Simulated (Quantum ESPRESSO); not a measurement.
# SrTiO3, cubic perovskite type, strained in the (001) plane: a series in biaxial strain in the plane, part 4 of 8

Wanted: a table for SrTiO3, cubic perovskite type, strained in the (001) plane against biaxial strain in the plane, and what can be fitted to it.

Quantum ESPRESSO 7.5; plane-wave DFT, PBE, GBRV ultrasoft pseudopotentials.

So far. Step 2 (Relaxing cell and ions of the reference):  The last row is no step: it is a fresh SCF in the final cell with a new plane-wave basis, +0 meV from the row before. Step 3 (Relaxing cell and ions, -4 %):  The last row is no step: it is a fresh SCF in the final cell with a new plane-wave basis, -2 meV from the row before.

## 5. Complex band structure, -4 %

Level of this step: complex band structure by pwcond; plane-wave DFT, PBE, GBRV ultrasoft pseudopotentials (Quantum ESPRESSO).

pwcond with ikind = 0 solves for the decaying states at each energy.

Input file m0.cbs.in:

```
&inputcond
  outdir = './out'
  prefixl = 'm0.scf'
  band_file = 'm0.cbs'
  ikind = 0
  ewind = 4.0
  epsproj = 1e-05
  nz1 = 7
  energy0 = 4.5
  denergy = -0.1
/
3
  0.00000000 0.00000000 1.00000000
  0.50000000 0.00000000 1.00000000
  0.50000000 0.50000000 1.00000000
56
```

The run is started by

```sh
$ OMP_NUM_THREADS=1 mpirun -n 4 pwcond.x -in m0.cbs.in > m0.cbs.out
```

The log of the run:

```text
[banner, memory and clock lines left out]
Program PWCOND v.7.5 starts

          URL

     ./out/m0.scf.save/

     IMPORTANT: XC functional enforced from input :
     Exchange-correlation= PBE
                           (   1   4   3   4   0   0   0)
     Any further DFT definition will be discarded
     Please, verify this is what you really want

     Check: negative core charge=   -0.000005

     negative rho (up, down):  6.565E-02 0.000E+00
     Reading collected, re-writing distributed wavefunctions

===== INPUT FILE containing the left lead =====

     GEOMETRY:

     lattice parameter (alat)  =       7.1419  a.u.
     the volume                =     390.2790 (a.u.)^3
     the cross section         =      51.0073 (a.u.)^2
     l of the unit cell        =       1.0713 (alat)
     number of atoms/cell      =            5
     number of atomic types    =            3

     crystal axes: (cart. coord. in units of alat)
               a(1) = (  1.0000  0.0000  0.0000 )
               a(2) = (  0.0000  1.0000  0.0000 )
               a(3) = (  0.0000  0.0000  1.0713 )

   Cartesian axes

     site n.     atom                  positions (alat units)
          1        Sr     tau(  1)=(  0.0000  0.0000  1.0713  )
          2        O      tau(  2)=(  0.5000  0.5000  1.0713  )
          3        Ti     tau(  3)=(  0.5000  0.5000  0.5357  )
          4        O      tau(  4)=(  0.5000  0.0000  0.5357  )
          5        O      tau(  5)=(  0.0000  0.5000  0.5357  )

     nr1s                      =           30
     nr2s                      =           30
     nr3s                      =           32
     nr1sx                     =           30
     nr2sx                     =           30
     nr3sx                     =           32
     nr1                       =           36
     nr2                       =           36
     nr3                       =           36
     nr1x                      =           36
     nr2x                      =           36
     nr3x                      =           36

 _______________________________
  Radii of nonlocal spheres:

     type       ibeta     ang. mom.          radius (alat units)
       Sr         1         0                    0.2383
       Sr         2         0                    0.2383
       Sr         3         1                    0.2383
       Sr         4         1                    0.2383
       Sr         5         2                    0.2383
       Sr         6         2                    0.2383
       O          1         0                    0.1754
       O          2         0                    0.1754
       O          3         1                    0.1754
       O          4         1                    0.1754
       O          5         2                    0.1754
       Ti         1         0                    0.2561
       Ti         2         0                    0.2561
       Ti         3         1                    0.2561
       Ti         4         1                    0.2561
       Ti         5         2                    0.2561
       Ti         6         2                    0.2561
----- General information -----

----- Complex band structure calculation -----

     nrx                       =           30
     nry                       =           30
     nz1                       =            7

     energy0               =         4.5E+00
     denergy               =        -1.0E-01
     nenergy               =         56
     ecut2d                =         4.0E+01
     ewind                 =         4.0E+00
     epsproj               =         1.0E-05

     number of k_|| points=    3
                       cryst. coord.
        k(    1) = (   0.0000000   0.0000000), wk =   0.3333333
        k(    2) = (   0.5000000   0.0000000), wk =   0.3333333
        k(    3) = (   0.5000000   0.5000000), wk =   0.3333333
----- Information about left lead -----

     nocros                   =           31
     noins                    =           44
     norb                     =          106
     norbf                    =          106
     nrz                      =           32

      iorb      type   ibeta   ang. mom.   m       position (alat)
        1        1       1        0        1   taunew(   1)=(  0.0000  0.0000  0.0000)
        2        1       2        0        1   taunew(   2)=(  0.0000  0.0000  0.0000)
        3        1       3        1        1   taunew(   3)=(  0.0000  0.0000  0.0000)
        4        1       3        1        2   taunew(   4)=(  0.0000  0.0000  0.0000)
        5        1       3        1        3   taunew(   5)=(  0.0000  0.0000  0.0000)
        6        1       4        1        1   taunew(   6)=(  0.0000  0.0000  0.0000)
        7        1       4        1        2   taunew(   7)=(  0.0000  0.0000  0.0000)
        8        1       4        1        3   taunew(   8)=(  0.0000  0.0000  0.0000)
        9        1       5        2        1   taunew(   9)=(  0.0000  0.0000  0.0000)
       10        1       5        2        2   taunew(  10)=(  0.0000  0.0000  0.0000)
       11        1       5        2        3   taunew(  11)=(  0.0000  0.0000  0.0000)
       12        1       5        2        4   taunew(  12)=(  0.0000  0.0000  0.0000)
       13        1       5        2        5   taunew(  13)=(  0.0000  0.0000  0.0000)
       14        1       6        2        1   taunew(  14)=(  0.0000  0.0000  0.0000)
       15        1       6        2        2   taunew(  15)=(  0.0000  0.0000  0.0000)
       16        1       6        2        3   taunew(  16)=(  0.0000  0.0000  0.0000)
       17        1       6        2        4   taunew(  17)=(  0.0000  0.0000  0.0000)
       18        1       6        2        5   taunew(  18)=(  0.0000  0.0000  0.0000)
       19        2       1        0        1   taunew(  19)=(  0.5000  0.5000  0.0000)
       20        2       2        0        1   taunew(  20)=(  0.5000  0.5000  0.0000)
       21        2       3        1        1   taunew(  21)=(  0.5000  0.5000  0.0000)
       22        2       3        1        2   taunew(  22)=(  0.5000  0.5000  0.0000)
       23        2       3        1        3   taunew(  23)=(  0.5000  0.5000  0.0000)
       24        2       4        1        1   taunew(  24)=(  0.5000  0.5000  0.0000)
       25        2       4        1        2   taunew(  25)=(  0.5000  0.5000  0.0000)
       26        2       4        1        3   taunew(  26)=(  0.5000  0.5000  0.0000)
       27        2       5        2        1   taunew(  27)=(  0.5000  0.5000  0.0000)
       28        2       5        2        2   taunew(  28)=(  0.5000  0.5000  0.0000)
       29        2       5        2        3   taunew(  29)=(  0.5000  0.5000  0.0000)
[...]
35        3       3        1        2   taunew(  35)=(  0.5000  0.5000  0.5357)
       36        3       3        1        3   taunew(  36)=(  0.5000  0.5000  0.5357)
       37        3       4        1        1   taunew(  37)=(  0.5000  0.5000  0.5357)
       38        3       4        1        2   taunew(  38)=(  0.5000  0.5000  0.5357)
       39        3       4        1        3   taunew(  39)=(  0.5000  0.5000  0.5357)
       40        3       5        2        1   taunew(  40)=(  0.5000  0.5000  0.5357)
       41        3       5        2        2   taunew(  41)=(  0.5000  0.5000  0.5357)
       42        3       5        2        3   taunew(  42)=(  0.5000  0.5000  0.5357)
       43        3       5        2        4   taunew(  43)=(  0.5000  0.5000  0.5357)
       44        3       5        2        5   taunew(  44)=(  0.5000  0.5000  0.5357)
       45        3       6        2        1   taunew(  45)=(  0.5000  0.5000  0.5357)
       46        3       6        2        2   taunew(  46)=(  0.5000  0.5000  0.5357)
       47        3       6        2        3   taunew(  47)=(  0.5000  0.5000  0.5357)
       48        3       6        2        4   taunew(  48)=(  0.5000  0.5000  0.5357)
       49        3       6        2        5   taunew(  49)=(  0.5000  0.5000  0.5357)
       50        2       1        0        1   taunew(  50)=(  0.5000  0.0000  0.5357)
       51        2       2        0        1   taunew(  51)=(  0.5000  0.0000  0.5357)
       52        2       3        1        1   taunew(  52)=(  0.5000  0.0000  0.5357)
       53        2       3        1        2   taunew(  53)=(  0.5000  0.0000  0.5357)
       54        2       3        1        3   taunew(  54)=(  0.5000  0.0000  0.5357)
       55        2       4        1        1   taunew(  55)=(  0.5000  0.0000  0.5357)
       56        2       4        1        2   taunew(  56)=(  0.5000  0.0000  0.5357)
       57        2       4        1        3   taunew(  57)=(  0.5000  0.0000  0.5357)
       58        2       5        2        1   taunew(  58)=(  0.5000  0.0000  0.5357)
       59        2       5        2        2   taunew(  59)=(  0.5000  0.0000  0.5357)
       60        2       5        2        3   taunew(  60)=(  0.5000  0.0000  0.5357)
       61        2       5        2        4   taunew(  61)=(  0.5000  0.0000  0.5357)
       62        2       5        2        5   taunew(  62)=(  0.5000  0.0000  0.5357)
       63        2       1        0        1   taunew(  63)=(  0.0000  0.5000  0.5357)
       64        2       2        0        1   taunew(  64)=(  0.0000  0.5000  0.5357)
       65        2       3        1        1   taunew(  65)=(  0.0000  0.5000  0.5357)
       66        2       3        1        2   taunew(  66)=(  0.0000  0.5000  0.5357)
       67        2       3        1        3   taunew(  67)=(  0.0000  0.5000  0.5357)
       68        2       4        1        1   taunew(  68)=(  0.0000  0.5000  0.5357)
       69        2       4        1        2   taunew(  69)=(  0.0000  0.5000  0.5357)
       70        2       4        1        3   taunew(  70)=(  0.0000  0.5000  0.5357)
       71        2       5        2        1   taunew(  71)=(  0.0000  0.5000  0.5357)
       72        2       5        2        2   taunew(  72)=(  0.0000  0.5000  0.5357)
       73        2       5        2        3   taunew(  73)=(  0.0000  0.5000  0.5357)
       74        2       5        2        4   taunew(  74)=(  0.0000  0.5000  0.5357)
       75        2       5        2        5   taunew(  75)=(  0.0000  0.5000  0.5357)
       76        1       1        0        1   taunew(  76)=(  0.0000  0.0000  1.0713)
       77        1       2        0        1   taunew(  77)=(  0.0000  0.0000  1.0713)
       78        1       3        1        1   taunew(  78)=(  0.0000  0.0000  1.0713)
       79        1       3        1        2   taunew(  79)=(  0.0000  0.0000  1.0713)
       80        1       3        1        3   taunew(  80)=(  0.0000  0.0000  1.0713)
       81        1       4        1        1   taunew(  81)=(  0.0000  0.0000  1.0713)
       82        1       4        1        2   taunew(  82)=(  0.0000  0.0000  1.0713)
       83        1       4        1        3   taunew(  83)=(  0.0000  0.0000  1.0713)
       84        1       5        2        1   taunew(  84)=(  0.0000  0.0000  1.0713)
       85        1       5        2        2   taunew(  85)=(  0.0000  0.0000  1.0713)
       86        1       5        2        3   taunew(  86)=(  0.0000  0.0000  1.0713)
       87        1       5        2        4   taunew(  87)=(  0.0000  0.0000  1.0713)
       88        1       5        2        5   taunew(  88)=(  0.0000  0.0000  1.0713)
       89        1       6        2        1   taunew(  89)=(  0.0000  0.0000  1.0713)
       90        1       6        2        2   taunew(  90)=(  0.0000  0.0000  1.0713)
       91        1       6        2        3   taunew(  91)=(  0.0000  0.0000  1.0713)
       92        1       6        2        4   taunew(  92)=(  0.0000  0.0000  1.0713)
       93        1       6        2        5   taunew(  93)=(  0.0000  0.0000  1.0713)
       94        2       1        0        1   taunew(  94)=(  0.5000  0.5000  1.0713)
       95        2       2        0        1   taunew(  95)=(  0.5000  0.5000  1.0713)
       96        2       3        1        1   taunew(  96)=(  0.5000  0.5000  1.0713)
       97        2       3        1        2   taunew(  97)=(  0.5000  0.5000  1.0713)
       98        2       3        1        3   taunew(  98)=(  0.5000  0.5000  1.0713)
       99        2       4        1        1   taunew(  99)=(  0.5000  0.5000  1.0713)
      100        2       4        1        2   taunew( 100)=(  0.5000  0.5000  1.0713)
      101        2       4        1        3   taunew( 101)=(  0.5000  0.5000  1.0713)
      102        2       5        2        1   taunew( 102)=(  0.5000  0.5000  1.0713)
      103        2       5        2        2   taunew( 103)=(  0.5000  0.5000  1.0713)
      104        2       5        2        3   taunew( 104)=(  0.5000  0.5000  1.0713)
      105        2       5        2        4   taunew( 105)=(  0.5000  0.5000  1.0713)
      106        2       5        2        5   taunew( 106)=(  0.5000  0.5000  1.0713)
 ngper, shell number =          161          25
 ngper, n2d =          161         126
---  E-Ef =    4.5000000  k =    0.0000000   0.0000000
---  ie =          1  ik =          1
 Nchannels of the left tip =            1
 Right moving states:
   k1(2pi/a)   k2(2pi/a)   E-Ef (eV)
   0.1105396   0.0000000   4.5000000
 Left moving states:
   k1(2pi/a)   k2(2pi/a)   E-Ef (eV)
  -0.1105398   0.0000000   4.5000000

---  E-Ef =    4.4000000  k =    0.0000000   0.0000000
---  ie =          2  ik =          1
 Nchannels of the left tip =            1
 Right moving states:
   k1(2pi/a)   k2(2pi/a)   E-Ef (eV)
   0.0939784   0.0000000   4.4000000
 Left moving states:
   k1(2pi/a)   k2(2pi/a)   E-Ef (eV)
  -0.0939786   0.0000000   4.4000000
[... further energies and points left out ...]
---  E-Ef =   -0.9000000  k =    0.5000000   0.5000000
---  ie =         55  ik =          3
 Nchannels of the left tip =            2
 Right moving states:
   k1(2pi/a)   k2(2pi/a)   E-Ef (eV)
   0.2295616  -0.0000000  -0.9000000
   0.2295616  -0.0000000  -0.9000000
 Left moving states:
   k1(2pi/a)   k2(2pi/a)   E-Ef (eV)
  -0.2295617  -0.0000000  -0.9000000
  -0.2295617  -0.0000000  -0.9000000

---  E-Ef =   -1.0000000  k =    0.5000000   0.5000000
---  ie =         56  ik =          3
 Nchannels of the left tip =            2
 Right moving states:
   k1(2pi/a)   k2(2pi/a)   E-Ef (eV)
   0.2032837  -0.0000000  -1.0000000
   0.2032837  -0.0000000  -1.0000000
 Left moving states:
   k1(2pi/a)   k2(2pi/a)   E-Ef (eV)
  -0.2032838  -0.0000000  -1.0000000
  -0.2032838  -0.0000000  -1.0000000

Note: The following floating-point exceptions are signalling: IEEE_UNDERFLOW_FLAG IEEE_DENORMAL
Note: The following floating-point exceptions are signalling: IEEE_UNDERFLOW_FLAG IEEE_DENORMAL
Note: The following floating-point exceptions are signalling: IEEE_UNDERFLOW_FLAG IEEE_DENORMAL
Note: The following floating-point exceptions are signalling: IEEE_UNDERFLOW_FLAG IEEE_DENORMAL
```

Wall time 2.5 min (4 MPI ranks of Intel Xeon at 2.70GHz, shared host); peak memory 0.31 GiB.

K across = (0, 0) in the cell's reciprocal vectors; values within 0.0025 1/Å of each other count once, columns are sorted by size at each energy, a dash where no further value was kept. Table of Im kz of the slowest decaying states by energy, zero at the highest filled level of the SCF mesh:

| energy (eV) | decay 1 (Å⁻¹) | decay 2 (Å⁻¹) | decay 3 (Å⁻¹) |
| --- | --- | --- | --- |
| -1.00 | 0.227 | 0.342 | 0.519 |
| -0.90 | 0.268 | 0.366 | 0.41 |
| -0.70 | 0.344 | 0.404 | 0.572 |
| -0.60 | 0.386 | 0.419 | 0.576 |
| -0.40 | 0.062 | 0.081 | 0.445 |
| -0.30 | 0.113 | 0.175 | 0.455 |
| -0.10 | 0.155 | 0.244 | 0.472 |
| 0.00 | 0.171 | 0.26 | 0.48 |
| 0.20 | 0.196 | 0.277 | 0.491 |
| 0.30 | 0.206 | 0.281 | 0.496 |
| 0.50 | 0.223 | 0.283 | 0.504 |
| 0.60 | 0.23 | 0.281 | 0.507 |
| 0.80 | 0.241 | 0.272 | 0.511 |
| 0.90 | 0.246 | 0.265 | 0.513 |
| 1.10 | 0.245 | 0.254 | 0.514 |
| 1.20 | 0.232 | 0.257 | 0.515 |
| 1.40 | 0.198 | 0.261 | 0.513 |
| 1.50 | 0.175 | 0.263 | 0.512 |
| 1.70 | 0.104 | 0.265 | 0.509 |
| 1.80 | 0.265 | 0.441 | 0.507 |
| 2.00 | 0.264 | 0.501 | 0.583 |
| 2.10 | 0.262 | 0.305 | 0.498 |
| 2.30 | 0.258 | 0.49 | 0.549 |
| 2.40 | 0.256 | 0.486 | 0.57 |
| 2.60 | 0.249 | 0.476 | 0.562 |
| 2.70 | 0.244 | 0.47 | 0.558 |
| 2.90 | 0.234 | 0.457 | 0.548 |
| 3.00 | 0.228 | 0.45 | 0.543 |
| 3.20 | 0.213 | 0.435 | 0.532 |
| 3.30 | 0.204 | 0.426 | 0.526 |
| 3.50 | 0.102 | 0.182 | 0.407 |
| 3.60 | 0.163 | 0.169 | 0.397 |
| 3.80 | 0.135 | 0.24 | 0.373 |
| 3.90 | 0.113 | 0.269 | 0.36 |
| 4.10 | 0.019 | 0.316 | 0.329 |
| 4.20 | 0.312 | 0.336 | 0.454 |
| 4.40 | 0.268 | 0.372 | 0.431 |
| 4.50 | 0.239 | 0.387 | 0.418 |

K across = (1/2, 0) in the cell's reciprocal vectors; values within 0.0025 1/Å of each other count once, columns are sorted by size at each energy, a dash where no further value was kept. Im kz of the slowest decaying states against energy, zero at the highest filled level of the SCF mesh:

| energy (eV) | decay 1 (Å⁻¹) | decay 2 (Å⁻¹) | decay 3 (Å⁻¹) |
| --- | --- | --- | --- |
| -1.00 | 0.495 | 0.621 | 0.647 |
| -0.90 | 0.516 | 0.638 | 0.655 |
| -0.70 | 0.115 | 0.182 | 0.552 |
| -0.60 | 0.145 | 0.218 | 0.568 |
| -0.40 | 0.187 | 0.266 | 0.597 |
| -0.30 | 0.131 | 0.203 | 0.282 |
| -0.10 | 0.228 | 0.258 | 0.305 |
| 0.00 | 0.239 | 0.304 | 0.313 |
| 0.20 | 0.256 | 0.324 | 0.385 |
| 0.30 | 0.263 | 0.326 | 0.423 |
| 0.50 | 0.275 | 0.327 | 0.503 |
| 0.60 | 0.28 | 0.325 | 0.552 |
| 0.80 | 0.289 | 0.318 | 0.655 |
| 0.90 | 0.292 | 0.312 | 0.658 |
| 1.10 | 0.296 | 0.659 | 0.726 |
| 1.20 | 0.285 | 0.299 | 0.659 |
| 1.40 | 0.258 | 0.302 | 0.656 |
| 1.50 | 0.241 | 0.303 | 0.654 |
| 1.70 | 0.195 | 0.303 | 0.648 |
| 1.80 | 0.163 | 0.303 | 0.644 |
| 2.00 | 0.031 | 0.301 | 0.635 |
| 2.10 | 0.299 | 0.63 | 0.723 |
| 2.30 | 0.295 | 0.618 | 0.72 |
| 2.40 | 0.292 | 0.612 | 0.718 |
| 2.60 | 0.285 | 0.596 | 0.715 |
| 2.70 | 0.281 | 0.587 | 0.713 |
| 2.90 | 0.27 | 0.567 | 0.709 |
| 3.00 | 0.264 | 0.556 | 0.707 |
| 3.20 | 0.25 | 0.529 | 0.703 |
| 3.30 | 0.242 | 0.513 | 0.701 |
| 3.50 | 0.091 | 0.223 | 0.476 |
| 3.60 | 0.162 | 0.211 | 0.453 |
| 3.80 | 0.183 | 0.245 | 0.39 |
| 3.90 | 0.165 | 0.276 | 0.342 |
| 4.10 | 0.115 | 0.224 | 0.246 |
| 4.20 | 0.075 | 0.347 | 0.353 |
| 4.40 | 0.221 | 0.384 | 0.431 |
| 4.50 | 0.282 | 0.4 | 0.452 |

K across = (1/2, 1/2) in the cell's reciprocal vectors; values within 0.0025 1/Å of each other count once, columns are sorted by size at each energy, a dash where no further value was kept. The Im kz of the slowest decaying states by energy, zero at the highest filled level of the SCF mesh:

| energy (eV) | decay 1 (Å⁻¹) | decay 2 (Å⁻¹) | decay 3 (Å⁻¹) |
| --- | --- | --- | --- |
| -1.00 | 0.244 | 0.668 | 1.11 |
| -0.90 | 0.255 | 0.673 | 1.08 |
| -0.70 | 0.273 | 0.682 | 1 |
| -0.60 | 0.281 | 0.687 | 0.955 |
| -0.40 | 0.295 | 0.695 | 0.837 |
| -0.30 | 0.302 | 0.699 | 0.755 |
| -0.10 | 0.139 | 0.313 | 0.425 |
| 0.00 | 0.192 | 0.317 | 0.709 |
| 0.20 | 0.263 | 0.325 | 0.663 |
| 0.30 | 0.29 | 0.329 | 0.719 |
| 0.50 | 0.333 | 0.725 | 0.856 |
| 0.60 | 0.338 | 0.351 | 0.728 |
| 0.80 | 0.342 | 0.383 | 0.733 |
| 0.90 | 0.343 | 0.396 | 0.736 |
| 1.10 | 0.346 | 0.42 | 0.74 |
| 1.20 | 0.346 | 0.43 | 0.743 |
| 1.40 | 0.347 | 0.449 | 0.747 |
| 1.50 | 0.347 | 0.457 | 0.749 |
| 1.70 | 0.346 | 0.472 | 0.753 |
| 1.80 | 0.345 | 0.478 | 0.755 |
| 2.00 | 0.343 | 0.489 | 0.759 |
| 2.10 | 0.341 | 0.494 | 0.76 |
| 2.30 | 0.337 | 0.503 | 0.764 |
| 2.40 | 0.335 | 0.507 | 0.766 |
| 2.60 | 0.329 | 0.514 | 0.769 |
| 2.70 | 0.326 | 0.517 | 0.771 |
| 2.90 | 0.318 | 0.522 | 0.775 |
| 3.00 | 0.314 | 0.524 | 0.75 |
| 3.20 | 0.304 | 0.528 | 0.693 |
| 3.30 | 0.299 | 0.53 | 0.662 |
| 3.50 | 0.286 | 0.533 | 0.588 |
| 3.60 | 0.28 | 0.535 | 0.545 |
| 3.80 | 0.264 | 0.435 | 0.539 |
| 3.90 | 0.256 | 0.36 | 0.542 |
| 4.10 | 0.236 | 0.55 | 0.676 |
| 4.20 | 0.225 | 0.555 | 0.622 |
| 4.40 | 0.199 | 0.478 | 0.57 |
| 4.50 | 0.184 | 0.367 | 0.58 |

(Part 4 of 8 ends here.)

[Logs are printed without paths, hosts, clocks, repeated set-up lines and the standing remarks that a program may print on its own settings, such as how far it seeks lower states.]

[Hosts, paths, dates, database ids (printed as entryN), source tags and the programs' standing remarks are cut or masked in the printed files.]

[Maps of the electrostatic potential energy from the unnamed code leave out the sawtooth potential of an applied field or a dipole correction, so their vacuum need not be flat; planar profiles and work functions include it.]
